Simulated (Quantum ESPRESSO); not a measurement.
# 2H-MoSSe, 1 layer: a series in the field along the normal, part 2 of 4

Wanted: a table for 2H-MoSSe, 1 layer against the field along the normal, and what can be fitted to it.

Quantum ESPRESSO 7.5; plane-wave DFT, PBE, GBRV ultrasoft pseudopotentials.

So far. Step 2 (Relaxing cell and ions of the reference):  The last row is no step: it is a fresh SCF in the final cell with a new plane-wave basis, +0 meV from the row before.

### 3. Self-consistent run, 0 V/Å

The self-consistent run of this member.

Level of this step: plane-wave DFT, PBE, GBRV ultrasoft pseudopotentials (Quantum ESPRESSO 7.5).

m0.scf.in

```
&control
  prefix = 'm0.scf'
  outdir = './out'
  pseudo_dir = './pseudo'
  calculation = 'scf'
  tprnfor = .true.
  tefield = .true.
  dipfield = .true.
/
&system
  ibrav = 0
  nat = 3
  ntyp = 3
  ecutwfc = 40
  ecutrho = 200
  occupations = 'smearing'
  smearing = 'fd'
  degauss = 0.002
  edir = 3
  emaxpos = 0.97
  eopreg = 0.04
  eamp = 0.0
  nbnd = 19
/
&electrons
  conv_thr = 1e-09
  mixing_beta = 0.4
  electron_maxstep = 120
  mixing_mode = 'plain'
/
ATOMIC_SPECIES
  Se  78.9710  se_pbe_v1.uspp.F.UPF
  Mo  95.9500  mo_pbe_v1.uspp.F.UPF
  S   32.0600  s_pbe_v1.4.uspp.F.UPF
CELL_PARAMETERS angstrom
  3.21824305600000 0.00000000000000 0.00000000000000
  -1.60912152800000 2.78708024200000 0.00000000000000
  0.00000000000000 0.00000000000000 20.39307137800000
ATOMIC_POSITIONS crystal
  Se  0.333333333300 0.666666666700 0.420951816100
  Mo  0.000000000000 0.000000000000 0.504718729100
  S   0.333333333300 0.666666666700 0.579816111300
K_POINTS automatic
  12 12 1 0 0 0
```

Command:

```bash
> OMP_NUM_THREADS=1 mpirun -n 4 pw.x -nk 4 -in m0.scf.in > m0.scf.out
```

Log:

```text
[banner, memory and clock lines left out]
Program PWSCF v.7.5 starts
[citation notice left out]

[...]
bravais-lattice index     =            0
     lattice parameter (alat)  =       6.0816  a.u.
     unit-cell volume          =    1234.3762 (a.u.)^3
     number of atoms/cell      =            3
     number of atomic types    =            3
     number of electrons       =        26.00
     number of Kohn-Sham states=           19
     kinetic-energy cutoff     =      40.0000  Ry
     charge density cutoff     =     200.0000  Ry
     scf convergence threshold =      1.0E-09
     mixing beta               =       0.4000
     number of iterations used =            8  plain     mixing
     Exchange-correlation=  SLA  PW   PBX  PBC
                           (   1   4   3   4   0   0   0)

[...]
PseudoPot. # 1 for Se read from file:
     ./pseudo/se_pbe_v1.uspp.F.UPF
     Pseudo is Ultrasoft + core correction, Zval =  6.0
     Generated by new atomic code, or converted to UPF format
     Using radial grid of  877 points,  6 beta functions with:
                l(1) =   0
                l(2) =   0
                l(3) =   1
                l(4) =   1
                l(5) =   2
                l(6) =   2
     Q(r) pseudized with  8 coefficients,  rinner =    1.300   1.300   1.300
                                                       1.300   1.300

     PseudoPot. # 2 for Mo read from file:
     ./pseudo/mo_pbe_v1.uspp.F.UPF
     Pseudo is Ultrasoft + core correction, Zval = 14.0
     Generated by new atomic code, or converted to UPF format
     Using radial grid of  889 points,  6 beta functions with:
                l(1) =   0
                l(2) =   0
                l(3) =   1
                l(4) =   1
                l(5) =   2
                l(6) =   2
     Q(r) pseudized with  6 coefficients,  rinner =    1.000   1.000   1.000
                                                       1.000   1.000

     PseudoPot. # 3 for S  read from file:
     ./pseudo/s_pbe_v1.4.uspp.F.UPF
     Pseudo is Ultrasoft + core correction, Zval =  6.0
     Generated by new atomic code, or converted to UPF format
     Using radial grid of  907 points,  6 beta functions with:
                l(1) =   0
                l(2) =   0
                l(3) =   1
                l(4) =   1
                l(5) =   2
                l(6) =   2
     Q(r) pseudized with  8 coefficients,  rinner =    1.300   1.300   1.300
                                                       1.300   1.300

     atomic species   valence    mass     pseudopotential
     Se                6.00    78.97100     Se( 1.00)
     Mo               14.00    95.95000     Mo( 1.00)
     S                 6.00    32.06000     S ( 1.00)

     No symmetry found

[...]
number of k points=    74  Fermi-Dirac smearing, width (Ry)=  0.0020
[...]
Dense  grid:    59063 G-vectors     FFT dimensions: (  27,  27, 180)

     Smooth grid:    42215 G-vectors     FFT dimensions: (  25,  25, 160)

     Initial potential from superposition of free atoms

     starting charge      25.9988, renormalised to      26.0000

     negative rho (up, down):  2.764E-03 0.000E+00

     Adding external electric field

     Computed dipole along edir(3) :
        Dipole               -0.0000 Ry au,         -0.0001 Debye
        Dipole field         -0.0000 Ry au,

        Potential amp.        0.0000 Ry
        Total length         36.9958 bohr

     Starting wfcs are   21 randomized atomic wfcs

     per-process dynamical memory:    69.2 Mb

     Self-consistent Calculation

     iteration #  1     ecut=    40.00 Ry     beta= 0.40
     Davidson diagonalization with overlap
     ethr =  1.00E-02,  avg # of iterations =  4.5

     Threshold (ethr) on eigenvalues was too large:
     Diagonalizing with lowered threshold

     Davidson diagonalization with overlap
     ethr =  7.63E-04,  avg # of iterations =  1.2

     negative rho (up, down):  2.823E-03 0.000E+00

     Adding external electric field

     Computed dipole along edir(3) :
        Dipole               -0.4309 Ry au,         -1.0951 Debye
        Dipole field         -0.0044 Ry au,

        Potential amp.        0.3246 Ry
        Total length         36.9958 bohr

     total energy              =    -207.13277814 Ry
     estimated scf accuracy    <       0.21347582 Ry

     iteration #  2     ecut=    40.00 Ry     beta= 0.40
[...]
negative rho (up, down):  2.760E-03 0.000E+00

[...]
Dipole                0.0419 Ry au,          0.1065 Debye
[...]
total energy              =    -207.10391895 Ry
     estimated scf accuracy    <       0.98763898 Ry

     iteration #  3     ecut=    40.00 Ry     beta= 0.40
[...]
negative rho (up, down):  2.760E-03 0.000E+00

[...]
Dipole               -0.0979 Ry au,         -0.2489 Debye
[...]
total energy              =    -207.19957692 Ry
     estimated scf accuracy    <       0.07304248 Ry

     iteration #  4     ecut=    40.00 Ry     beta= 0.40
[...]
negative rho (up, down):  2.786E-03 0.000E+00

[...]
Dipole               -0.0691 Ry au,         -0.1757 Debye
[...]
total energy              =    -207.20857233 Ry
     estimated scf accuracy    <       0.01700045 Ry

     iteration #  5     ecut=    40.00 Ry     beta= 0.40
[...]
negative rho (up, down):  2.799E-03 0.000E+00

[...]
Dipole               -0.0691 Ry au,         -0.1758 Debye
[...]
total energy              =    -207.21031814 Ry
     estimated scf accuracy    <       0.00069335 Ry

     iteration #  6     ecut=    40.00 Ry     beta= 0.40
[...]
c_bands:  1 eigenvalues not converged
     c_bands:  1 eigenvalues not converged
[...]
negative rho (up, down):  2.800E-03 0.000E+00

[...]
Dipole               -0.0717 Ry au,         -0.1822 Debye
[...]
total energy              =    -207.21040121 Ry
     estimated scf accuracy    <       0.00006917 Ry

     iteration #  7     ecut=    40.00 Ry     beta= 0.40
[...]
negative rho (up, down):  2.801E-03 0.000E+00

[...]
Dipole               -0.0717 Ry au,         -0.1823 Debye
[...]
total energy              =    -207.21043496 Ry
     estimated scf accuracy    <       0.00000403 Ry

     iteration #  8     ecut=    40.00 Ry     beta= 0.40
[...]
negative rho (up, down):  2.802E-03 0.000E+00

[...]
Dipole               -0.0716 Ry au,         -0.1819 Debye
[...]
total energy              =    -207.21043618 Ry
     estimated scf accuracy    <       0.00000019 Ry

     iteration #  9     ecut=    40.00 Ry     beta= 0.40
[...]
negative rho (up, down):  2.803E-03 0.000E+00

[...]
Dipole               -0.0714 Ry au,         -0.1816 Debye
[...]
total energy              =    -207.21043631 Ry
     estimated scf accuracy    <       0.00000014 Ry

     iteration # 10     ecut=    40.00 Ry     beta= 0.40
[...]
negative rho (up, down):  2.803E-03 0.000E+00

[...]
Dipole               -0.0715 Ry au,         -0.1818 Debye
[...]
total energy              =    -207.21043634 Ry
     estimated scf accuracy    <       0.00000002 Ry

     iteration # 11     ecut=    40.00 Ry     beta= 0.40
[...]
negative rho (up, down):  2.804E-03 0.000E+00

[...]
Dipole               -0.0715 Ry au,         -0.1816 Debye
[...]
End of self-consistent calculation

          k = 0.0000 0.0000 0.0000 (  5237 PWs)   bands (ev):

   -61.4867 -35.6440 -35.4264 -35.4264 -14.9642 -13.6533  -6.2111  -3.0962
    -3.0962  -2.6546  -1.8134  -1.8134  -0.7435   2.2200   2.2200   2.5588
     2.5588   3.7477   4.4584

          k = 0.0000 0.0962 0.0000 (  5235 PWs)   bands (ev):

   -61.4846 -35.6395 -35.4491 -35.4316 -14.8629 -13.6029  -6.0918  -3.3780
    -3.0167  -2.8431  -1.9509  -1.7505  -0.7699   2.0348   2.1517   2.3031
     2.4992   3.9069   4.5997

[...]
the Fermi energy is    -0.0413 ev

!    total energy              =    -207.21043634 Ry
     estimated scf accuracy    <          7.0E-10 Ry
     smearing contrib. (-TS)   =      -0.00000000 Ry
     internal energy E=F+TS    =    -207.21043634 Ry

     The total energy is F=E-TS. E is the sum of the following terms:
     one-electron contribution =   -1108.00299732 Ry
     hartree contribution      =     554.79200019 Ry
     xc contribution           =     -57.57634932 Ry
     ewald contribution        =     403.57685813 Ry
     electric field correction =       0.00005198 Ry

     convergence has been achieved in  11 iterations

     negative rho (up, down):  2.804E-03 0.000E+00

     Forces acting on atoms (cartesian axes, Ry/au):

     atom    1 type  1   force =     0.00000011   -0.00000006   -0.00469545
     atom    2 type  2   force =    -0.00000012    0.00000008   -0.00005952
     atom    3 type  3   force =     0.00000001   -0.00000002    0.00475497

     Total force =     0.006683     Total SCF correction =     0.000097

[...]
```

It took 45 s on 4 MPI ranks of Arm Neoverse V1, shared host; peak memory 0.47 GiB; 3 min of CPU time.

This step gave:

| Quantity | Value |
| --- | --- |
| free energy | -2819.2416 eV |
| Fermi energy | -0.0413 eV |
| dipole along the normal | -0.03781 e·Å |
| valence top, on the run's zero | -0.6670 eV |
| conduction bottom, on the run's zero | 0.9997 eV |
| gap by band count | 1.667 eV |

### 4. Potential by pp.x, 0 V/Å

plot_num = 11 writes the bare and Hartree potential, from which vacuum levels or, in a crystal, the mean potential are read.

m0.pot.in

```
&inputpp
  prefix = 'm0.scf'
  outdir = './out'
  filplot = 'm0.pot.dat'
  plot_num = 11
/
```

Command:

```bash
> OMP_NUM_THREADS=1 mpirun -n 4 pp.x -in m0.pot.in > m0.pot.out
```

Log:

```text
[banner, memory and clock lines left out]
Program POST-PROC v.7.5 starts

          URL

     ./out/m0.scf.save/

     IMPORTANT: XC functional enforced from input :
     Exchange-correlation= PBE
                           (   1   4   3   4   0   0   0)
     Any further DFT definition will be discarded
     Please, verify this is what you really want

     negative rho (up, down):  2.804E-03 0.000E+00

     Adding external electric field

     Computed dipole along edir(3) :
        Dipole               -0.0715 Ry au,         -0.1816 Debye
        Dipole field         -0.0007 Ry au,

        Potential amp.        0.0538 Ry
        Total length         36.9958 bohr

     Calling punch_plot, plot_num =  11

     Adding external electric field

     Computed dipole along edir(3) :
        Dipole               -0.0715 Ry au,         -0.1816 Debye
        Dipole field         -0.0007 Ry au,

        Potential amp.        0.0538 Ry
        Total length         36.9958 bohr

     Writing data to file  m0.pot.dat
     Message from routine chdens:
     namelist plot not found or invalid, exiting
```

Elapsed: 1.1 s, on 4 MPI ranks; peak memory 0.09 GiB.

Read from the output:

```
slope of the potential above                                          : 1.95e-5 eV/Å
upper vacuum line continued to the top atoms, over the valence top    : 6.005 eV
slope of the potential below                                          : -3.36e-5 eV/Å
lower vacuum line continued to the bottom atoms, over the valence top : 5.242 eV
vacuum level at the upper face over the valence top of the mesh       : 6.005 eV
vacuum level at the lower face over the valence top of the mesh       : 5.243 eV
```

Electrostatic potential energy of an electron, with the sawtooth; zero at the highest filled level of the SCF mesh. Table of potential energy, planar mean by z:

z (Å), potential energy, planar mean (eV) and a bar from the least value:
```
      0.0        5.4 #############################
      0.5        5.2 #############################
      1.0        5.2 #############################
      1.5        5.2 #############################
      2.0        5.2 #############################
      2.5        5.2 #############################
      3.0        5.2 #############################
      3.5        5.2 #############################
      4.0        5.2 #############################
      4.5        5.2 #############################
      5.0        5.2 #############################
      5.5        5.2 #############################
      6.0        5.2 #############################
      6.5        5.1 #############################
      7.0        4.7 #############################
      7.5        3.0 ###########################
      8.0       -4.7 ###################
      8.5      -16.7 #######
      9.0      -10.8 #############
      9.5       -5.6 ##################
     10.0      -20.5 ###
     10.5      -23.1 
     11.0       -7.4 ################
     11.5      -10.0 #############
     12.0      -11.2 ############
     12.5        0.1 ########################
     13.0        4.8 #############################
     13.5        5.7 ##############################
     14.0        5.9 ##############################
     14.5        6.0 ##############################
     15.0        6.0 ##############################
     15.5        6.0 ##############################
     16.0        6.0 ##############################
     16.5        6.0 ##############################
     17.0        6.0 ##############################
     17.5        6.0 ##############################
     18.0        6.0 ##############################
     18.5        6.0 ##############################
     19.0        6.0 ##############################
     19.5        6.0 ##############################
     20.0        5.8 ##############################
```

(Continued in part 3 of 4.)

[Logs are printed without paths, hosts, clocks, repeated set-up lines and the standing remarks that a program may print on its own settings, such as how far it seeks lower states.]

[Hosts, paths, dates, database ids (printed as entryN), source tags and the programs' standing remarks are cut or masked in the printed files.]

[Maps of the electrostatic potential energy from the unnamed code leave out the sawtooth potential of an applied field or a dipole correction, so their vacuum need not be flat; planar profiles and work functions include it.]
